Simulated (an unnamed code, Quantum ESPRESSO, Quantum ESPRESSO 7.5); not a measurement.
**Band edges of F-CC-F chair, 1 layer under strain**

How do the band edges of F-CC-F chair, 1 layer move against the vacuum when the sheet is stretched?

Main program and level: Quantum ESPRESSO 7.5; plane-wave DFT, PBE, GBRV ultrasoft pseudopotentials (geometry by the unnamed code with PAW datasets; geometry under PBE).

### Step 1. Set-up

The cell holds 4 atoms: 2 F and 2 C. Cell: a = 2.508 Å, b = 2.508 Å, c = 18.167 Å, α = 90.0°, β = 90.0°, γ = 120.0°. Vacuum lies along c.

This sheet is a model structure: its symmetry is held, and its stability is not tested here.

### Step 2. Relaxation with the unnamed code

A relaxation in the unnamed code fixes the structure of this slab for the runs on it.

Input file input.yaml:

```yaml
crystal:
  lattice:
    - [2.508, 0.0, 0.0]
    - [-1.254, 2.1719917127, 0.0]
    - [0.0, 0.0, 18.1666666667]
  atoms:
    - { symbol: F, position: [0.6666666667, 0.3333333333, 0.4128440367] }
    - { symbol: C, position: [0.6666666667, 0.3333333333, 0.4860550459] }
    - { symbol: C, position: [0.3333333333, 0.6666666667, 0.5139449541] }
    - { symbol: F, position: [0.3333333333, 0.6666666667, 0.5871559633] }
kpoints:
  mp_grid: { grid: [12, 12, 1] }
hamiltonian:
  xc: pbe
scf:
  occupations: { method: fermi_dirac, width: 0.05 }
  convergence: { dr2_threshold: 1.0e-08 }
efield:
  axis: 3
  dipole_correction: true
  ramp_position: 0.97
  ramp_width: 0.04
relax:
  f_tol: 0.01
  cell: { fix: [c, alpha, beta] }
output:
  write_potential: true
  write_density: true
  volumetric_format: npy
```

Run with:

```sh
dft run input.yaml --threads 2 --pin off --max-ram 4096MiB --backend cpu --events-out ev --progress --plain --runs-dir out
```

Numbers of over 12 decimals in the logs are rounded to 6 here.

Output:

```text
Warning: relax.cell: scf.convergence.dr2_threshold = 1e-8 eV is looser than the 4e-10 eV advised for a relaxation that steers and ends on the stress (1e-10 eV for each atom of the cell: 4). What an SCF threshold leaves in a stress goes as its square root, and in the free energy as the threshold itself, and one threshold admits the most on a small cell: [figures from the program's tests cut] Set scf.convergence.dr2_threshold to 4e-10 eV or tighter. The threshold is an SCF's pass mark: one that does not reach it within its budget of iterations ends unconverged, or closes short of it on a stop that the run arms, and scf.convergence.dr2_threshold's page says what that costs each kind of run
Engine: dft, aarch64-unknown-linux-gnu
Pseudopotentials: kind: paw
Pseudopotential: F, paw, valence charge 7, recommended cutoff 420 eV (normal), F.paw
Pseudopotential: C, paw, valence charge 4, recommended cutoff 420 eV (normal), C.paw
Functional definition: PBE
  parameter kappa = 0.804
  parameter beta = 0.066725
  exchange = pbe_x(kappa = kappa, mu = beta*pi^2/3)
  correlation = pbe_c(beta = beta)
Crystal: 4 atoms, lattice volume = 98.960 Å³
Basis set: ecut = 420 eV, 1939 PW (Γ), exchange–correlation on 36×36×250 points (8 copies of the dense FFT grid, shifted against one another)
Bands: 15, of which v1, the nominal top of the filled ones, is band 11 counted from 1 (10 counted from 0)
Symmetry: 6 space group operations
k-points: 19 of 144 (time reversal used)
Non-local potential: F, projectors of the file, l = 0: 2, l = 1: 2, l = 2: 1
Non-local potential: C, projectors of the file, l = 0: 2, l = 1: 2, l = 2: 1
PAW form: soft (Blöchl's): semilocal exchange-correlation on the pseudo side does not see the compensation charge
PAW one-centre angular grid: F, 110 points (default); XC on 64 Gauss nodes
PAW one-centre angular grid: C, 110 points (default); XC on 64 Gauss nodes
Initial density: superposition of atomic densities (neutral atoms: chi_scale 0, normalization atom), corrected by the library's trained network
Initial wavefunctions: pseudopotential atomic-orbital guess
Functional: x = pbe(κ = 0.804, μ = 0.219515), c = pbe(β = 0.066725)
SCF iter   1: F=—  HF=-2116.093208 eV  |F-HF|=—  |Δ(HF+E_count)|=         —  Δρ=5.42e-3  dr2=1.31e-2  ethr=1.77e-3  p=-0.000 e·Å  D=-9.46e-5 V/Å  ΔV_dip=0.00 eV  dr2_dipole=4.33e-8  V_vac-E_F(+/−)=5.18/5.18 eV  ⟨swp⟩=7.2  Hψ=1868  notcnv=0
efield: sawtooth ramp at fractional position 0.9700 (set: `efield.ramp_position`, or a place that a band, a saddle search or an elastic batch's reference lends), width 0.0400; the density the first Hamiltonian is built on has a dipole p = -0.000 e·Å; the dipole correction subtracts the counter field D = -9.46e-5 V/Å, which shifts the + side's vacuum level by +0.00 eV against the − side's; the planar-averaged density in the ramp window peaks in size at 1.2e-5 e/Å³
preconditioner: auto → none  [insulator: Δε(μ)=3.285 eV  Ē_g=19.295 eV  σ=0.050 eV  W_gap=1.00  n_scr=12 (ndim 8)  ℏωp=17.5 eV  f_vac=0.685  D(μ)=0.00/eV (n_scr^D=0)  ε∞_Penn≈1.8]
SCF iter   2: F=—  HF=-2116.093398 eV  |F-HF|=—  |Δ(HF+E_count)|=   1.90e-4  Δρ=2.80e-3  dr2=4.02e-3  ethr=5.94e-5  p=0.000 e·Å  D=1.04e-4 V/Å  ΔV_dip=-0.00 eV  dr2_dipole=4.54e-8  V_vac-E_F(+/−)=5.39/5.39 eV  ⟨swp⟩=2.6  Hψ=736  notcnv=0
SCF iter   3: F=—  HF=-2116.093349 eV  |F-HF|=—  |Δ(HF+E_count)|=   4.91e-5  Δρ=1.22e-3  dr2=1.00e-3  ethr=1.83e-5  p=-0.000 e·Å  D=-9.06e-5 V/Å  ΔV_dip=0.00 eV  dr2_dipole=5.23e-8  V_vac-E_F(+/−)=5.39/5.39 eV  ⟨swp⟩=2.8  Hψ=562  notcnv=0
SCF iter   4: F=—  HF=-2116.093711 eV  |F-HF|=—  |Δ(HF+E_count)|=   3.62e-4  Δρ=1.05e-4  dr2=9.42e-6  ethr=4.55e-6  p=0.000 e·Å  D=1.08e-4 V/Å  ΔV_dip=-0.00 eV  dr2_dipole=6.69e-8  V_vac-E_F(+/−)=5.47/5.47 eV  ⟨swp⟩=3.2  Hψ=564  notcnv=0
SCF iter   5: F=—  HF=-2116.093721 eV  |F-HF|=—  |Δ(HF+E_count)|=   9.57e-6  Δρ=6.19e-5  dr2=4.77e-6  ethr=4.28e-8  p=-0.000 e·Å  D=-2.95e-4 V/Å  ΔV_dip=0.01 eV  dr2_dipole=5.87e-7  V_vac-E_F(+/−)=5.49/5.48 eV  ⟨swp⟩=3.2  Hψ=755  notcnv=0
SCF iter   6: F=—  HF=-2116.093723 eV  |F-HF|=—  |Δ(HF+E_count)|=   2.65e-6  Δρ=3.48e-5  dr2=1.46e-6  ethr=2.17e-8  p=0.000 e·Å  D=1.92e-4 V/Å  ΔV_dip=-0.00 eV  dr2_dipole=1.93e-7  V_vac-E_F(+/−)=5.48/5.49 eV  ⟨swp⟩=2.4  Hψ=509  notcnv=0
SCF iter   7: F=—  HF=-2116.093723 eV  |F-HF|=—  |Δ(HF+E_count)|=   1.40e-7  Δρ=1.45e-5  dr2=1.33e-7  ethr=6.62e-9  p=0.000 e·Å  D=1.47e-5 V/Å  ΔV_dip=-0.00 eV  dr2_dipole=9.67e-11  V_vac-E_F(+/−)=5.49/5.49 eV  ⟨swp⟩=2.2  Hψ=402  notcnv=0
SCF iter   8: F=-2116.093723 eV  HF=-2116.093723 eV  |F-HF|=3.06e-9  |Δ(HF+E_count)|=   4.04e-8  Δρ=2.86e-6  dr2=6.21e-9  ethr=4.55e-11  p=0.000 e·Å  D=7.22e-6 V/Å  ΔV_dip=-0.00 eV  dr2_dipole=3.90e-11  V_vac-E_F(+/−)=5.49/5.49 eV  ⟨swp⟩=8.3  Hψ=2219  notcnv=0
SCF 1 converged in 8 iterations: F = -2116.093723 eV  dr2 = 6.21e-9
  greatest PAW one-centre occupation: 0.935 electrons in one spin orbital (limit 2), on the F atom at site 3 (counted from 0), in its partial waves of l = 0
relax step   1: F+E_penalty+E_count = -2116.09372305 eV  Δ(F+E_penalty+E_count) = +0.000e0 eV  max|allowed force component| = 1.786e0 eV/Å  Δτ_max = 0.0000 Å  P = +7.171 GPa  Ω = 98.960 Å³  fix = [c, alpha, beta]  reactions: c +8.321 GPa  (8 SCF iters, accepted)
Crystal: 4 atoms, lattice volume = 103.699 Å³
Basis set: ecut = 420 eV, 2071 PW (Γ), exchange–correlation on 36×36×250 points (8 copies of the dense FFT grid, shifted against one another)
Initial density: handed on by an earlier stage of this run
Initial wavefunctions: those handed on with the density
iter 1 solved again at ethr=1.97e-4 eV; its pass at ethr=3.10e-3 eV (dr2=4.34e-2 eV) is discarded
SCF iter   1: F=—  HF=-2116.271167 eV  |F-HF|=—  |Δ(HF+E_count)|=         —  Δρ=7.50e-3  dr2=4.50e-2  ethr=1.97e-4  p=0.000 e·Å  D=8.36e-6 V/Å  ΔV_dip=-0.00 eV  dr2_dipole=1.29e-10  V_vac-E_F(+/−)=5.46/5.46 eV  ⟨swp⟩=1.9  Hψ=2211  notcnv=0
efield: sawtooth ramp at fractional position 0.9700 (set: `efield.ramp_position`, or a place that a band, a saddle search or an elastic batch's reference lends), width 0.0400; the density the first Hamiltonian is built on has a dipole p = 0.000 e·Å; the dipole correction subtracts the counter field D = 8.36e-6 V/Å, which shifts the + side's vacuum level by -0.00 eV against the − side's; the planar-averaged density in the ramp window peaks in size at 1.0e-5 e/Å³
[...]
relax step   8: F+E_penalty+E_count = -2116.31232747 eV  Δ(F+E_penalty+E_count) = +3.231e-4 eV  max|allowed force component| = 1.465e-3 eV/Å  Δτ_max = 0.0002 Å  P = +0.041 GPa  Ω = 106.734 Å³  energy of the carried Pulay correction = -2.075e-3 eV  fix = [c, alpha, beta]  reactions: c +0.004 GPa  (6 SCF iters, accepted)
[...]
relax step   9: F+E_penalty+E_count = -2116.31210510 eV  Δ(F+E_penalty+E_count) = +2.224e-4 eV  max|allowed force component| = 5.190e-4 eV/Å  Δτ_max = 0.0000 Å  P = -0.000 GPa  Ω = 106.825 Å³  energy of the carried Pulay correction = -2.313e-3 eV  fix = [c, alpha, beta]  reactions: c +0.005 GPa  (6 SCF iters, accepted)
iter 1 solved again at ethr=7.64e-7 eV; its pass at ethr=3.10e-3 eV (dr2=1.68e-4 eV) is discarded
SCF iter   1: F=—  HF=-2116.314426 eV  |F-HF|=—  |Δ(HF+E_count)|=         —  Δρ=8.17e-5  dr2=9.34e-7  ethr=7.64e-7  p=0.000 e·Å  D=2.47e-5 V/Å  ΔV_dip=-0.00 eV  dr2_dipole=3.34e-10  V_vac-E_F(+/−)=6.08/6.08 eV  ⟨swp⟩=3.6  Hψ=2615  notcnv=0
efield: sawtooth ramp at fractional position 0.9700 (set: `efield.ramp_position`, or a place that a band, a saddle search or an elastic batch's reference lends), width 0.0400; the density the first Hamiltonian is built on has a dipole p = 0.000 e·Å; the dipole correction subtracts the counter field D = 2.47e-5 V/Å, which shifts the + side's vacuum level by -0.00 eV against the − side's; the planar-averaged density in the ramp window peaks in size at 1.9e-5 e/Å³
preconditioner: auto → none  [insulator: Δε(μ)=3.209 eV  Ē_g=18.307 eV  σ=0.050 eV  W_gap=1.00  n_scr=12 (ndim 8)  ℏωp=16.9 eV  f_vac=0.687  D(μ)=0.00/eV (n_scr^D=0)  ε∞_Penn≈1.8]
SCF iter   2: F=—  HF=-2116.314545 eV  |F-HF|=—  |Δ(HF+E_count)|=   1.19e-4  Δρ=3.58e-5  dr2=1.98e-7  ethr=4.24e-9  p=0.000 e·Å  D=7.88e-6 V/Å  ΔV_dip=-0.00 eV  dr2_dipole=6.77e-10  V_vac-E_F(+/−)=6.08/6.08 eV  ⟨swp⟩=3.1  Hψ=624  notcnv=0
SCF iter   3: F=—  HF=-2116.314590 eV  |F-HF|=—  |Δ(HF+E_count)|=   4.56e-5  Δρ=1.36e-5  dr2=8.63e-8  ethr=9.00e-10  p=0.000 e·Å  D=4.70e-5 V/Å  ΔV_dip=-0.00 eV  dr2_dipole=5.92e-9  V_vac-E_F(+/−)=6.08/6.08 eV  ⟨swp⟩=2.4  Hψ=502  notcnv=0
SCF iter   4: F=—  HF=-2116.314598 eV  |F-HF|=—  |Δ(HF+E_count)|=   7.74e-6  Δρ=5.48e-6  dr2=4.16e-8  ethr=3.92e-10  p=-0.000 e·Å  D=-1.32e-5 V/Å  ΔV_dip=0.00 eV  dr2_dipole=6.61e-9  V_vac-E_F(+/−)=6.08/6.08 eV  ⟨swp⟩=2.8  Hψ=576  notcnv=0
iter 5 met the thresholds in force, and the SCF goes on: an eigenvalue changes by 5.07 meV, over its tolerance of 3.16 meV (output.eigenvalues, Limitations)
SCF iter   5: F=-2116.314599 eV  HF=-2116.314599 eV  |F-HF|=3.78e-7  |Δ(HF+E_count)|=   1.01e-6  Δρ=1.72e-6  dr2=2.13e-9  ethr=4.55e-11  p=0.000 e·Å  D=1.83e-5 V/Å  ΔV_dip=-0.00 eV  dr2_dipole=2.09e-12  V_vac-E_F(+/−)=6.08/6.08 eV  ⟨swp⟩=10.9  Hψ=2321  notcnv=0
iter 6 met the thresholds in force, and the SCF goes on: an eigenvalue changes by 5.18 meV, over its tolerance of 3.16 meV (output.eigenvalues, Limitations)
SCF iter   6: F=-2116.314599 eV  HF=-2116.314599 eV  |F-HF|=1.21e-7  |Δ(HF+E_count)|=   2.58e-7  Δρ=5.63e-7  dr2=1.04e-10  ethr=9.70e-12  p=0.000 e·Å  D=1.76e-5 V/Å  ΔV_dip=-0.00 eV  dr2_dipole=1.88e-13  V_vac-E_F(+/−)=6.08/6.08 eV  ⟨swp⟩=7.8  Hψ=1950  notcnv=0
Mixer restart at iter 6: flushing history
SCF iter   7: F=-2116.314599 eV  HF=-2116.314599 eV  |F-HF|=1.72e-10  |Δ(HF+E_count)|=   1.21e-7  Δρ=4.33e-7  dr2=1.92e-10  ethr=1.00e-12  p=0.000 e·Å  D=1.84e-5 V/Å  ΔV_dip=-0.00 eV  dr2_dipole=2.59e-12  V_vac-E_F(+/−)=6.08/6.08 eV  ⟨swp⟩=6.9  Hψ=1901  notcnv=0
SCF 10 converged in 7 iterations: F = -2116.314599 eV  dr2 = 1.92e-10
relax step  10: F+E_penalty+E_count = -2116.31459935 eV  Δ(F+E_penalty+E_count) = -2.494e-3 eV  max|allowed force component| = 9.998e-4 eV/Å  Δτ_max = 0.0000 Å  P = +0.013 GPa  Ω = 106.825 Å³  fix = [c, alpha, beta]  reactions: c -0.003 GPa  stress off target by 2.08e-2 GPa on what of the cell is left free  SCF on the basis re-selected at this cell (its energy is not comparable with the rows above)  (7 SCF iters)
basis re-selected at this cell: Δ(F+E_penalty+E_count) = -2.494e-3 eV, ΔP = +0.013 GPa vs the last step (what re-selecting the basis moved, of the pressure what is left beyond the Pulay correction that the steps carried, after the strain that the cell walked since its last selection, with what the two solves' SCF thresholds leave and, on support functions, any second-order correction that the steps lacked; it is no m [...]
WARN: The output density's exchange-correlation potential varies sharply where the density is thin. Do not read a vacuum level from v_tot or v_xc, or from such a field of the output density. On a cell that repeats whose density bears no net charge and no dipole along the vacuum's axis use v_es (v_loc + v_h of the components); under efield.dipole_correction with no amplitude use v_es + v_field, which holds any externa [...]
SCF converged after 7 iterations
an eigenvalue changed by more than its tolerance at an iteration that met the thresholds in force, so the SCF went on 2 times, its first undamped step at iteration 6: the last check found none over its tolerance
Free energy (F): -2116.314599 eV
Harris-Foulkes:  -2116.314599 eV  (|F-HF|=1.72e-10)
Internal energy: -2116.314599 eV  (E = F + TS)
E sigma→0 (E₀):  -2116.314599 eV
Fermi energy:    -2.097249 eV
Dipole field:    D = 0.000015 V/Å  (p = 0.000009 e·Å, saw-weighted, corrected)
Work function:   Φ+ = 6.0785 eV   Φ− = 6.0794 eV
Levels:          The Fermi level and band energies are counted from a zero that moves with the ramp; work functions are not
--- Per-component energies (eV) ---
  E_band       = -294.372312
  E_kinetic    = 591.003799
  E_local      = -13670.565341  (includes V_loc(G=0)·N_el)
  E_nonlocal   = 199.442923
  E_hartree    = 6525.846204
  E_xc         = -253.951047
  E_vxc        = -321.507834  (∫ρ·V_xc dr)
  E_paw        = -598.678938  (= ΣΔE_a)
  E_vpaw       = -144.442587  (= ΣTr[D̂ρ^β])
  E_aug_tail   = 0.004139  (compensation charges beyond the density's cutoff)
  E_efield     = 0.000000  (sawtooth field / dipole correction)
  E_vefield    = -0.000062  (∫n·V_field dr)
  E_ewald      = 5090.583662
  E_smearing   = -0.000000  (= −TS)
  E_closure    = -0.000000  (closes the sum)
  Σ components = -2116.314599   (vs F -2116.314599, Δ=0.00e0)
--- Forces (eV/Å), atoms counted from 1 ---
  atom   1  F      0.00000000    -0.00000000    -0.00032044
  atom   2  C      0.00000000     0.00000000    -0.00079670
  atom   3  C      0.00000000    -0.00000000     0.00099969
  atom   4  F      0.00000000     0.00000000     0.00011691
  max |Σ_I F_I| component: 5.33e-7 eV/Å
--- Stress (GPa, compression-positive) ---
        0.020811       0.000000       0.000000
        0.000000       0.020811       0.000000
       -0.000000       0.000000      -0.002504
  P = ⅓ Tr σ = 0.0130 GPa (0.130 kbar)
--- Band table (eV; the first three rows and the last of 19) ---
  k-point 0: bands = [... 7 lower, -6.8362, -6.8362, -3.7214, -3.7214, -0.5128, 3.6404, 3.6456, 3.6456]
  k-point 1: bands = [... 7 lower, -6.9559, -6.8613, -4.1828, -3.8860, -0.1441, 3.6637, 3.8741, 4.0995]
  k-point 2: bands = [... 7 lower, -7.2723, -6.9379, -5.1521, -4.2477, 0.5437, 3.7860, 4.4431, 4.8318]
  k-point 18: bands = [... 7 lower, -8.7419, -7.3747, -7.3747, -6.6968, 5.2241, 5.2242, 7.2425, 8.6807]
--- Relaxed structure (8 steps of the walk, 8 accepted, 2 SCFs on fresh bases) ---
  F+E_penalty+E_count = -2116.31459935 eV   max|allowed force component| = 9.998e-4 eV/Å   (the final SCF, on the basis selected at the relaxed cell)
  cell:  # Å, volume = 106.8249 Å³
    - [2.605753, 3.6175886912174076e-18, 0]
    - [-1.302877, 2.256648, 0]
    - [0, 0, 18.1666666667]
  atoms:
    - { symbol: F, position: [0.666667, 0.333333, 0.410927] }
    - { symbol: C, position: [0.666667, 0.333333, 0.486444] }
    - { symbol: C, position: [0.333333, 0.666667, 0.513556] }
    - { symbol: F, position: [0.333333, 0.666667, 0.589073] }
```

It took 16 s on 2 threads of Arm Neoverse V2, shared host; peak memory 0.36 GiB; 32 s of CPU time.

Step by step:

```tsv
step	energy less that of the first step (eV)	largest force component (eV/Å)	pressure (GPa)	volume (Å³)
1	0.0000	1.7862	7.17	98.96
2	-0.1642	0.8490	2.61	103.70
3	-0.1895	0.1516	0.06	105.58
4	-0.1892	0.0234	-0.05	106.05
5	-0.1897	0.0359	-0.01	105.87
6	-0.1896	0.0005	-0.02	105.92
7*	-0.2189	0.0071	0.43	105.92
8	-0.2186	0.0015	0.04	106.73
9	-0.2184	0.0005	0.00	106.82
10*	-0.2209	0.0010	0.01	106.82
```

Relaxation steps marked * repeat the geometry before them on a plane-wave basis chosen anew for their cell, so energy and pressure can jump there.

```tsv
cell as run	before	after	change
a (Å)	2.508	2.606	+3.9 %
b (Å)	2.508	2.606	+3.9 %
```

The atoms that moved most (Å, along periodic axes as changes of fractional coordinates times the final cell, across vacuum about the mean position):

```tsv
atom	dx	dy	dz	length
F4	0.000	0.000	0.035	0.035
F1	0.000	0.000	-0.035	0.035
C3	0.000	0.000	-0.007	0.007
C2	0.000	0.000	0.007	0.007
```

Final coordinates:

```cif
data_structure
_symmetry_space_group_name_H-M 'P 1'
_symmetry_Int_Tables_number 1
_cell_length_a 2.6058
_cell_length_b 2.6058
_cell_length_c 18.1667
_cell_angle_alpha 90.000
_cell_angle_beta 90.000
_cell_angle_gamma 120.000
_cell_volume 106.82
loop_
_atom_site_label
_atom_site_type_symbol
_atom_site_fract_x
_atom_site_fract_y
_atom_site_fract_z
_atom_site_occupancy
F1 F 0.66667 0.33333 0.41093 1
C2 C 0.66667 0.33333 0.48644 1
C3 C 0.33333 0.66667 0.51356 1
F4 F 0.33333 0.66667 0.58907 1
```

Read from the output:

| Item | Value |
| --- | --- |
| free energy | -2116.3146 eV |
| Fermi energy | -2.097 eV |
| gap by band count | 3.209 eV |
| symmetry operations | 6 |
| dipole along the normal | 9.09e-6 e·Å |
| vacuum level at the upper face over a Fermi level inside the gap | 6.079 eV |
| vacuum level at the lower face over a Fermi level inside the gap | 6.079 eV |

(Continued in part 2 of 2.)

[Logs are printed without paths, hosts, clocks, repeated set-up lines and the standing remarks that a program may print on its own settings, such as how far it seeks lower states.]

[Hosts, paths, dates, database ids (printed as entryN), source tags and the programs' standing remarks are cut or masked in the printed files.]

[Maps of the electrostatic potential energy from the unnamed code leave out the sawtooth potential of an applied field or a dipole correction, so their vacuum need not be flat; planar profiles and work functions include it.]
